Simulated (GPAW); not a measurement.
Entries from a set of simulations; values are calculated unless marked as measured.

## A Pt chain with one Sn atom in line: transmission at several levels

The cell holds 15 atoms: 14 Pt and 1 Sn. Cell: a = 9.000 Å, b = 9.000 Å, c = 36.292 Å, α = 90.0°, β = 90.0°, γ = 90.0°. Regions: left lead, 7 atoms (7 Pt); channel, 1 atom (1 Sn); right lead, 7 atoms (7 Pt). Vacuum lies along a and b. The structure is stacked along c, and the current runs across the ab planes.

- method: GPAW LCAO, PAW setups; Landauer transmission from Green's functions with principal layers (ASE), zero bias (and 1 further level or step)
- program: GPAW 26.7.0
- settings of one run: DZP basis, PBE, grid spacing 0.2 Å, smearing width 0.1 eV, energies (-2, 2, 0.05) eV, broadening 0.0001 eV, 1×1×2 SCF mesh, 10 k-points along the leads, period 12 Å, temperature 300 K, bias (0.1, 0.2, 0.5, 1, 1.5, 2) V
- cost: 6 runs, 16 min in all on 1 thread of Arm Neoverse V1, shared host (the runs of this entry)
- notes: The geometry was built from estimated bond lengths and not relaxed, so the numbers describe this model structure. The run had no spin polarisation, so a magnetic state, which chains and small molecules with open shells often have, wasn’t tested. Spin-orbit coupling is left out, which matters for the heavy atoms here. The currents use the zero-bias T(E) throughout, which holds only while the bias is small against the distance to the nearest feature.
- conductance: 1.86 G₀
- transmission at the Fermi level, mean of the spins: 1.86
- thermopower: about 0 (under 1.5 μV/K)

In the dzp basis the junction conducts 1.86 G₀ at 300 K, with T = 1.86 a spin at the Fermi level; the sz basis reaches that conductance within 10 %. At the Fermi level the three most open eigenchannels pass 0.90, 0.48 and 0.48.

[Hosts, paths, dates, database ids (printed as entryN), source tags and the programs' standing remarks are cut or masked in the printed files.]
